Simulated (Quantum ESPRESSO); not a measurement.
# GaAs: band edges, effective masses and transport, part 5 of 6

Aim: where do the bands of GaAs have their extrema, how heavy are electrons and holes, and what Seebeck coefficient follows?

Quantum ESPRESSO 7.5; DFT PBEsol, scalar-relativistic, plane waves, GBRV ultrasoft pseudopotentials.

So far, gap on the ground-state mesh (eV): step 2 (a first look on a coarse mesh) 0.450; step 3 (relaxation) 0.442. The relaxed cell has a = 5.656 Å (conventional setting).

## (7) Search between mesh points

An extremum need not lie on a mesh point. Small steps around each candidate give slope and curvature, and a Newton step moves towards the true extremum.

Input file bands.in:

```
 &control
  verbosity = 'high'
    calculation='bands',
    prefix='x',
    outdir='./tmp',
    pseudo_dir='./pseudo',
 /
 &system
  nbnd = 20
    ibrav=0,
    nat=2,
    ntyp=2,
    ecutwfc=45.0,
    ecutrho=270.0,
    occupations='fixed',
 /
 &electrons
  diago_full_acc = .true.
  diago_thr_init = 1.0d-9
    conv_thr=1.0d-12,
    mixing_beta=0.7,
    electron_maxstep=100,
 /
ATOMIC_SPECIES
 Ga     69.7230  Ga.upf
 As     74.9216  As.upf
CELL_PARAMETERS angstrom
     0.000000000    2.827987148    2.827987148
     2.827987148    0.000000000    2.827987148
     2.827987148    2.827987148    0.000000000
ATOMIC_POSITIONS crystal
 Ga     0.000000000   0.000000000   0.000000000
 As     0.250000000   0.250000000   0.250000000
K_POINTS crystal
 19
   0.000000000  0.444444444  0.444444444 1
   0.000000000  0.468500706  0.468500706 1
   0.024056261  0.444444444  0.468500706 1
   0.024056261  0.468500706  0.444444444 1
   0.017010345  0.461454790  0.478465135 1
  -0.017010345  0.461454790  0.444444444 1
   0.017010345  0.478465135  0.461454790 1
  -0.017010345  0.444444444  0.461454790 1
   0.034020691  0.461454790  0.461454790 1
   0.000000000  0.427434099  0.461454790 1
   0.000000000  0.420388183  0.420388183 1
  -0.024056261  0.444444444  0.420388183 1
  -0.024056261  0.420388183  0.444444444 1
  -0.017010345  0.427434099  0.410423754 1
   0.017010345  0.427434099  0.444444444 1
  -0.017010345  0.410423754  0.427434099 1
   0.017010345  0.444444444  0.427434099 1
  -0.034020691  0.427434099  0.427434099 1
   0.000000000  0.461454790  0.427434099 1
```

Run with:

```
> OMP_NUM_THREADS=1 mpirun -n 8 pw.x -nk 8 -in bands.in > bands.out
```

The program printed:

```text
[banner, memory and clock lines left out]
Program PWSCF v.7.5

     Atomic positions and unit cell read from directory:
     ./tmp/x.save/

     Message from routine setup:
     using ibrav=0 with symmetry is DISCOURAGED, use correct ibrav instead

     G-vector sticks info

     bravais-lattice index     =            0
     lattice parameter (alat)  =       7.5577  a.u.
     unit-cell volume          =     305.2523 (a.u.)^3
     number of atoms/cell      =            2
     number of atomic types    =            2
     number of electrons       =        24.00
     number of Kohn-Sham states=           20
     kinetic-energy cutoff     =      45.0000  Ry
     charge density cutoff     =     270.0000  Ry
     Exchange-correlation= SLA  PW   PSX  PSC
                           (   1   4  10   8   0   0   0)

     celldm(1)=   7.557729  celldm(2)=   0.000000  celldm(3)=   0.000000
     celldm(4)=   0.000000  celldm(5)=   0.000000  celldm(6)=   0.000000

     crystal axes: (cart. coord. in units of alat)
               a(1) = (   0.000000   0.707107   0.707107 )
               a(2) = (   0.707107   0.000000   0.707107 )
               a(3) = (   0.707107   0.707107   0.000000 )

     reciprocal axes: (cart. coord. in units 2 pi/alat)
               b(1) = ( -0.707107  0.707107  0.707107 )
               b(2) = (  0.707107 -0.707107  0.707107 )
               b(3) = (  0.707107  0.707107 -0.707107 )

     PseudoPot. # 1 for Ga read from file:
     ./pseudo/Ga.upf
     Pseudo is Ultrasoft + core correction, Zval = 19.0
     Using radial grid of  871 points,  6 beta functions with:
                l(1) =   0
                l(2) =   0
                l(3) =   1
                l(4) =   1
                l(5) =   2
                l(6) =   2
     Q(r) pseudized with  8 coefficients,  rinner =    1.250   1.250   1.250
                                                       1.250   1.250

     PseudoPot. # 2 for As read from file:
     ./pseudo/As.upf
     Pseudo is Ultrasoft + core correction, Zval =  5.0
     Using radial grid of  875 points,  6 beta functions with:
                l(1) =   0
                l(2) =   0
                l(3) =   1
                l(4) =   1
                l(5) =   2
                l(6) =   2
     Q(r) pseudized with  8 coefficients,  rinner =    1.300   1.300   1.300
                                                       1.300   1.300

     atomic species   valence    mass     pseudopotential
     Ga               19.00    69.72300     Ga( 1.00)
     As                5.00    74.92160     As( 1.00)

     24 Sym. Ops. (no inversion) found

   Cartesian axes

     site n.     atom                  positions (alat units)
         1        Ga     tau(   1) = (   0.0000000   0.0000000   0.0000000  )
         2        As     tau(   2) = (   0.3535534   0.3535534   0.3535534  )

   Crystallographic axes

     site n.     atom                  positions (cryst. coord.)
         1        Ga     tau(   1) = (  0.0000000  0.0000000  0.0000000  )
         2        As     tau(   2) = (  0.2500000  0.2500000  0.2500000  )

     number of k points=    19
                       cart. coord. in units 2pi/alat
        k(    1) = (   0.6285394   0.0000000  -0.0000000), wk =   0.1052632
        k(    2) = (   0.6625601  -0.0000000   0.0000000), wk =   0.1052632
        k(    3) = (   0.6285394   0.0340207  -0.0000000), wk =   0.1052632
        k(    4) = (   0.6285394  -0.0000000   0.0340207), wk =   0.1052632
        k(    5) = (   0.6525956   0.0240563   0.0000000), wk =   0.1052632
        k(    6) = (   0.6525956  -0.0240563   0.0000000), wk =   0.1052632
        [...]

                       cryst. coord.
        k(    1) = (  -0.0000000   0.4444444   0.4444444), wk =   0.1052632
        k(    2) = (  -0.0000000   0.4685007   0.4685007), wk =   0.1052632
        k(    3) = (   0.0240563   0.4444444   0.4685007), wk =   0.1052632
        k(    4) = (   0.0240563   0.4685007   0.4444444), wk =   0.1052632
        k(    5) = (   0.0170103   0.4614548   0.4784651), wk =   0.1052632
        k(    6) = (  -0.0170103   0.4614548   0.4444444), wk =   0.1052632
        [...]

     Dense  grid:    22995 G-vectors     FFT dimensions: (  40,  40,  40)

     Smooth grid:    12387 G-vectors     FFT dimensions: (  36,  36,  36)

     Dynamical RAM for                 wfc:       0.47 MB

     Dynamical RAM for     wfc (w. buffer):       0.47 MB

     Dynamical RAM for           str. fact:       0.70 MB

     Dynamical RAM for           local pot:       0.00 MB

     Dynamical RAM for          nlocal pot:       0.85 MB

     Dynamical RAM for                qrad:       2.64 MB

     Dynamical RAM for          rho,v,vnew:       2.52 MB

     Dynamical RAM for           G-vectors:       1.41 MB

     Dynamical RAM for          h,s,v(r/c):       0.07 MB

     Dynamical RAM for          <psi|beta>:       0.01 MB

     Dynamical RAM for                 psi:       0.95 MB

     Dynamical RAM for                hpsi:       0.95 MB

     Dynamical RAM for                spsi:       0.95 MB

     Dynamical RAM for      wfcinit/wfcrot:       0.96 MB

     Dynamical RAM for           addusdens:       8.51 MB

     The potential is recalculated from file :
     ./tmp/x.save/charge-density

     Starting wfcs are   16 randomized atomic wfcs +    4 random wfcs

     Band Structure Calculation
     Davidson diagonalization with overlap

     Computing kpt #:     1  of     3 on this pool

     Computing kpt #:     2  of     3 on this pool

     Computing kpt #:     3  of     3 on this pool

     ethr =  1.00E-09,  avg # of iterations = 59.5

     End of band structure calculation

          k = 0.6285 0.0000-0.0000 (  1576 PWs)   bands (ev):

   -86.9836 -86.9836 -86.9835  -7.7072  -7.5471  -7.5471  -7.5405  -7.5021
    -3.2412   0.5036   4.5015   4.5015   8.4547   8.8798  16.9077  16.9077
    17.5759  20.3099  20.6184  20.9717

          k = 0.6626-0.0000 0.0000 (  1584 PWs)   bands (ev):

   -86.9837 -86.9837 -86.9836  -7.7090  -7.5460  -7.5460  -7.5412  -7.5018
    -3.1416   0.3649   4.4667   4.4667   8.4722   8.7739  17.1578  17.1578
    17.8549  20.4788  20.5214  20.6740

          k = 0.6285 0.0340-0.0000 (  1568 PWs)   bands (ev):

   -86.9836 -86.9835 -86.9834  -7.7069  -7.5475  -7.5474  -7.5401  -7.5022
    -3.2389   0.5054   4.4739   4.4863   8.5045   8.9241  16.6811  16.8921
    17.6948  20.2510  20.3879  20.9901

          k = 0.6285-0.0000 0.0340 (  1568 PWs)   bands (ev):

   -86.9836 -86.9835 -86.9834  -7.7069  -7.5475  -7.5474  -7.5401  -7.5022
    -3.2389   0.5054   4.4739   4.4863   8.5045   8.9241  16.6811  16.8921
    17.6948  20.2510  20.3879  20.9901

     [... levels at further points cut ...]
          k = 0.6285-0.0241 0.0241 (  1567 PWs)   bands (ev):

   -86.9836 -86.9835 -86.9834  -7.7069  -7.5476  -7.5472  -7.5401  -7.5022
    -3.2389   0.5054   4.4514   4.5095   8.5007   8.9274  16.7239  16.8420
    17.7019  20.2829  20.3577  20.9571

     XML data file, pseudopotentials, collected wavefunctions
```

Elapsed: 2.4 s, on 8 MPI ranks of Arm Neoverse V2, shared host; peak memory 0.09 GiB; 19 s of CPU time.

## (8) Search between mesh points

Input file bands.in:

```
 &control
  verbosity = 'high'
    calculation='bands',
    prefix='x',
    outdir='./tmp',
    pseudo_dir='./pseudo',
 /
 &system
  nbnd = 20
    ibrav=0,
    nat=2,
    ntyp=2,
    ecutwfc=45.0,
    ecutrho=270.0,
    occupations='fixed',
 /
 &electrons
  diago_full_acc = .true.
  diago_thr_init = 1.0d-9
    conv_thr=1.0d-12,
    mixing_beta=0.7,
    electron_maxstep=100,
 /
ATOMIC_SPECIES
 Ga     69.7230  Ga.upf
 As     74.9216  As.upf
CELL_PARAMETERS angstrom
     0.000000000    2.827987148    2.827987148
     2.827987148    0.000000000    2.827987148
     2.827987148    2.827987148    0.000000000
ATOMIC_POSITIONS crystal
 Ga     0.000000000   0.000000000   0.000000000
 As     0.250000000   0.250000000   0.250000000
K_POINTS crystal
 19
   0.000000000  0.431437098  0.431437098 1
   0.000000000  0.439455852  0.439455852 1
   0.008018754  0.431437098  0.439455852 1
   0.008018754  0.439455852  0.431437098 1
   0.005670115  0.437107213  0.442777329 1
  -0.005670115  0.437107213  0.431437098 1
   0.005670115  0.442777329  0.437107213 1
  -0.005670115  0.431437098  0.437107213 1
   0.011340230  0.437107213  0.437107213 1
   0.000000000  0.425766983  0.437107213 1
   0.000000000  0.423418345  0.423418345 1
  -0.008018754  0.431437098  0.423418345 1
  -0.008018754  0.423418345  0.431437098 1
  -0.005670115  0.425766983  0.420096868 1
   0.005670115  0.425766983  0.431437098 1
  -0.005670115  0.420096868  0.425766983 1
   0.005670115  0.431437098  0.425766983 1
  -0.011340230  0.425766983  0.425766983 1
   0.000000000  0.437107213  0.425766983 1
```

The program printed:

```text
[banner, memory and clock lines left out]
Program PWSCF v.7.5

     Atomic positions and unit cell read from directory:
     ./tmp/x.save/

     Message from routine setup:
     using ibrav=0 with symmetry is DISCOURAGED, use correct ibrav instead

     G-vector sticks info

     bravais-lattice index     =            0
     lattice parameter (alat)  =       7.5577  a.u.
     unit-cell volume          =     305.2523 (a.u.)^3
     number of atoms/cell      =            2
     number of atomic types    =            2
     number of electrons       =        24.00
[...]
17.5062  20.2590  20.6467  21.0478

          k = 0.6101 0.0113 0.0000 (  1564 PWs)   bands (ev):

[...]
17.4103  20.1758  20.6482  21.1794

          k = 0.6101-0.0000 0.0113 (  1564 PWs)   bands (ev):

[...]
17.4103  20.1758  20.6482  21.1794

     [... levels at further points cut ...]
          k = 0.6101-0.0080 0.0080 (  1568 PWs)   bands (ev):

   -86.9835 -86.9835 -86.9834  -7.7058  -7.5480  -7.5479  -7.5400  -7.5023
    -3.3123   0.6053   4.5226   4.5291   8.4570   8.9558  16.7102  16.7302
    17.4106  20.1757  20.6487  21.1705

     XML data file, pseudopotentials, collected wavefunctions
```

Wall time 2.5 s (8 MPI ranks); peak memory 0.09 GiB.

(Continued in part 6 of 6.)

[Launcher and loader lines and one remark on files are left out of these logs.]

[Logs are printed without paths, hosts, clocks, repeated set-up lines and the standing remarks that a program may print on its own settings, such as how far it seeks lower states.]

[Hosts, paths, dates, database ids (printed as entryN), source tags and the programs' standing remarks are cut or masked in the printed files.]
